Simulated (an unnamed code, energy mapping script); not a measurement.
## From total energies to J, by hand: CrSe2 in the CdI2 structure

A handful of total energies of CrSe2 in the CdI2 structure fix a spin model. One order is withheld as a test.

Main program and level: unnamed code; LDA with U = 1.4 eV on Cr d, ortho-atomic projectors; plane waves, U on orthogonalised atomic orbitals unless named otherwise, collinear spin, no spin–orbit coupling.

## 1. Set-up

It takes space group P-3m1 (No. 164, trigonal). Conventional cell: a = 3.527 Å, b = 3.527 Å, c = 5.306 Å, α = 90.00°, β = 90.00°, γ = 120.00°. Nearest to Cr lie 6 Se at 2.49 Å. Se has 3 Cr at 2.49 Å nearest. CdI2 prototype, lattice guessed from radii. Farther neighbours and most contacts between anions are not listed.

This cell was built for the study (CdI2 prototype, lattice guessed from radii), not taken from an experiment; the compound need not form in this structure.

The cell was relaxed beforehand in the unnamed code under PBEsol with U = 3.5 eV on Cr d, ortho-atomic projectors, D3(BJ) dispersion, from parallel moments.

## 2. Two of the runs

The parallel order and one order with opposed moments, in one cell and on one mesh:

Contents of input.yaml:

```yaml
crystal:
  lattice:
    - [-3.527382759, 0.0, 0.0]
    - [0.0, 0.0, -5.305672974]
    - [1.0e-09, -6.109606158, 0.0]
  atoms:
    - { symbol: Cr, position: [0.5, 0.0, 0.5], spin: 3.0 }
    - { symbol: Cr, position: [0.0, 0.0, 0.0], spin: 3.0 }
    - { symbol: Se, position: [0.500000001, 0.730695978, 0.166666666] }
    - { symbol: Se, position: [0.0, 0.730695978, 0.666666666] }
    - { symbol: Se, position: [0.0, 0.269304022, 0.333333334] }
    - { symbol: Se, position: [0.499999999, 0.269304022, 0.833333334] }
magnetization:
  spin_polarized: true
kpoints:
  mp_grid: { grid: [9, 6, 5] }
hamiltonian:
  xc: lda
  hubbard:
    sites:
      - { species: Cr, l: d, u_eff: 1.4 }
      - { site: 0, l: d, u_eff: 1.4, starting_ns: [{ spin: up, occupation_matrix: cr1_major }, { spin: down, occupation_matrix: cr1_minor }] }
      - { site: 1, l: d, u_eff: 1.4, starting_ns: [{ spin: up, occupation_matrix: cr1_major }, { spin: down, occupation_matrix: cr1_minor }] }
    projectors: ortho-atomic
    occupation_matrices:
      cr1_major:
        matrix:
          - [0.934, 0.0, 0.0, 0.0, 0.0]
          - [0.0, 0.676, 0.0, 0.0, -0.152]
          - [0.0, 0.0, 0.676, -0.152, 0.0]
          - [0.0, 0.0, -0.152, 0.82, 0.0]
          - [0.0, -0.152, 0.0, 0.0, 0.82]
      cr1_minor:
        matrix:
          - [0.11, 0.0, 0.0, 0.0, 0.0]
          - [0.0, 0.268, 0.0, 0.0, 0.106]
          - [0.0, 0.0, 0.268, 0.106, 0.0]
          - [0.0, 0.0, 0.106, 0.187, 0.0]
          - [0.0, 0.106, 0.0, 0.0, 0.187]
scf:
  occupations: { method: fermi_dirac, width: 0.05 }
output:
  eigenvalues: true
```

Command:

```console
$ dft run input.yaml --threads 4 --pin off --max-ram 8192MiB --backend cpu --events-out ev --progress --plain --runs-dir out
```

Numbers of over 12 decimals in the logs are rounded to 6 here.

Output:

```text
Engine: dft, aarch64-unknown-linux-gnu
Pseudopotentials: kind: paw
Pseudopotential: Cr, paw, valence charge 14, recommended cutoff 420 eV (normal), Cr.paw
Pseudopotential: Se, paw, valence charge 16, recommended cutoff 420 eV (normal), Se.paw
Functional definition: SPW92
  exchange = slater_x
  correlation = pw_c
Crystal: 6 atoms, lattice volume = 114.342 Å³
Basis set: ecut = 420 eV, 2223 PW (Γ)
[...]
k-point 1 ↑: bands = [... 42 lower, 9.1604, 9.5564, 9.5688, 9.9336, 10.2945, 10.8879, 11.3235, 11.8224, ... 9 higher]
  k-point 2 ↑: bands = [... 42 lower, 8.9459, 9.3498, 9.7763, 10.2030, 10.3799, 10.5135, 10.8867, 10.9874, ... 9 higher]
  k-point 79 ↓: bands = [... 42 lower, 10.1434, 10.1704, 12.0514, 12.1662, 13.2362, 13.2560, 13.4596, 13.4768, ... 9 higher]
Occupation matrices written to <dir>
[key lines of the parts left out:]
SCF converged after 14 iterations
Magnetization: 4.6949 μB (48.3474 up, 43.6526 down)
Free energy (F): -28179.110957 eV
Fermi energy:    10.686348 eV
```

It took 21 s on 4 threads of Arm Neoverse V2, shared host; peak memory 1.1 GiB; 82 s of CPU time.

input.yaml: that of step 2 with these lines changed.

```diff
@@ -7,3 +7,3 @@
     - { symbol: Cr, position: [0.5, 0.0, 0.5], spin: 3.0 }
-    - { symbol: Cr, position: [0.0, 0.0, 0.0], spin: 3.0 }
+    - { symbol: Cr, position: [0.0, 0.0, 0.0], spin: -3.0 }
     - { symbol: Se, position: [0.500000001, 0.730695978, 0.166666666] }
@@ -22,3 +22,3 @@
       - { site: 0, l: d, u_eff: 1.4, starting_ns: [{ spin: up, occupation_matrix: cr1_major }, { spin: down, occupation_matrix: cr1_minor }] }
-      - { site: 1, l: d, u_eff: 1.4, starting_ns: [{ spin: up, occupation_matrix: cr1_major }, { spin: down, occupation_matrix: cr1_minor }] }
+      - { site: 1, l: d, u_eff: 1.4, starting_ns: [{ spin: up, occupation_matrix: cr1_minor }, { spin: down, occupation_matrix: cr1_major }] }
     projectors: ortho-atomic
```

Output:

```text
[...]
Crystal: 6 atoms, lattice volume = 114.342 Å³
Basis set: ecut = 420 eV, 2223 PW (Γ)
Bands: 59, of which v1, the nominal top of the filled ones, is band 46 counted from 1 (45 counted from 0)
Symmetry: 4 space group operations
[...]
k-points: 80 of 270
[...]
Starting moments: Σ|m| = 6 μB on 2 of 6 sites
[...]
k-point 1 ↑: bands = [... 42 lower, 9.6948, 9.9003, 10.7493, 11.1247, 11.8149, 12.2860, 12.6816, 12.8665, ... 9 higher]
  k-point 2 ↑: bands = [... 42 lower, 9.8771, 9.9955, 10.4002, 10.6918, 10.9680, 12.2856, 13.0787, 13.2173, ... 9 higher]
  k-point 79 ↓: bands = [... 42 lower, 9.6338, 9.7253, 10.0858, 10.1045, 10.3404, 12.3201, 12.5332, 13.0243, ... 9 higher]
Occupation matrices written to <dir>
[key lines of the parts left out:]
SCF converged after 16 iterations
Magnetization: 0.0000 μB (46.0000 up, 46.0000 down)
Free energy (F): -28178.987408 eV
Fermi energy:    10.744437 eV
```

Wall time 25 s (4 threads); peak memory 1.1 GiB.

At zero occupation width the energies are -28179.09915 and -28178.97144 eV for 2 Cr atoms, so ΔE = 1000 × (-28178.97144 − (-28179.09915)) / 2 = 63.85 meV a magnetic atom.

## 3. The orders used, and who is opposed

Each order is measured in this way from the parallel run of its own cell. n counts, for a mean magnetic atom, the neighbours of each shell whose moment is opposed.

| order | ΔE (meV) | n at 3.53 Å (of 6) | n at 5.31 Å (of 2) | n at 6.11 Å (of 6) |
| --- | --- | --- | --- | --- |
| compensated +− in cell A | 63.85 | 4 | 0 | 4 |
| compensated +− in cell B | 22.78 | 0 | 2 | 0 |
| compensated +− in cell C | ? | 4 | 2 | 4 |
| uncompensated ++− in cell D | 72.26 | 4 | 0 | 0 |

Wanted: the couplings, and ΔE of the order “compensated +− in cell C”.

## 4. The equations

With E = −Σ J e·e over ordered pairs of unit vectors, an atom's energy is −Σ J (z − 2n), since each opposed neighbour turns +1 into −1. Against the parallel order, ΔE = 2 Σ n J:

- 8 J₁ + 8 J₃ = 63.85
- 4 J₂ = 22.78
- 8 J₁ = 72.26

Cramer's rule: the determinant of the left side is D = -256.0; with the column of each J replaced by the energies it is D₁ = -2312, D₂ = -1458 and D₃ = 269.1. So J₁ = 9.03 meV, J₂ = 5.70 meV and J₃ = -1.05 meV.

## 5. The order left out

ΔE = 8 × (9.03) + 4 × (5.70) + 8 × (-1.05) = 86.63 meV.

## 6. Mean-field temperature

In the lowest order (parallel) a spin feels the field h = 2 J₀ m with J₀ = Σ J (z − 2n) = (9.03) × (6) + (5.70) × (2) + (-1.05) × (6) = 59.28 meV. For classical unit spins m ≈ h/3k_BT near the transition, so k_BT = 2 J₀/3 and T = 2 × 59.28 / (3 × 0.08617) = 459 K.

## 7. What came out

| Item | Value |
| --- | --- |
| J₁, Cr–Cr at 3.53 Å | 9.03 meV |
| J₂, Cr–Cr at 5.31 Å | 5.70 meV |
| J₃, Cr–Cr at 6.11 Å | -1.05 meV |
| ΔE predicted for the withheld order | 86.6 meV |
| ΔE of the withheld run | 79.5 meV |
| mean-field temperature by hand | 459 K |

**Reading.** The hand solution predicts 86.63 meV and the withheld run gave 79.50 meV, a miss of 7.13 meV on a scale of 79.5 meV. Farther shells, terms beyond the Heisenberg form or the mesh can cause that. A least-squares fit to all 4 orders gives 9.03, 5.10 and -1.35 meV. The least-squares couplings give 436 K in mean field and 281 K by Monte Carlo, which keeps the fluctuations. Every order is gapless on its mesh at this level, so a short model of fixed moments is a rougher picture than for an insulator. This set was picked because its moments stay put and its equations are well conditioned; many sets are less well behaved. Shells left out of the hand model add to these values wherever the orders used reverse them, so each J is partly a sum. The orders cannot split some shells at all: the value at 3.53 Å holds J(3.53) + J(7.05) + 2 J(8.83), the value at 5.31 Å holds J(5.31) + 6 J(8.83) and the value at 6.11 Å holds J(6.11) − J(7.05) − 2 J(8.83). A fit with one more shell, at 6.37 Å, gives 8.6, 4.4, -1.1 and 0.22 meV and 438 K in mean field. The cell was built from a prototype and relaxed; a distortion that needs a larger cell, or another structure that the compound may prefer, is not captured.

1 further run of the session is left out of this account and of its counts and ranges: runs hit by known faults of a program or its files, repeats, responses too ill-conditioned to give a U, cells squeezed past sense, harmless faults, or fits whose shells could not be counted again from the structure.

[Logs and program files are shortened in this print: banners, set-up blocks, solver, clock and traceback lines can be left out without a mark of their own.]

[Logs are printed without paths, hosts, clocks, repeated set-up lines and the standing remarks that a program may print on its own settings, such as how far it seeks lower states.]

[Hosts, paths, dates, database ids (printed as entryN), source tags and the programs' standing remarks are cut or masked in the printed files.]

[Where a cell is said to come from a database of computed structures, the database is the Materials Project.]
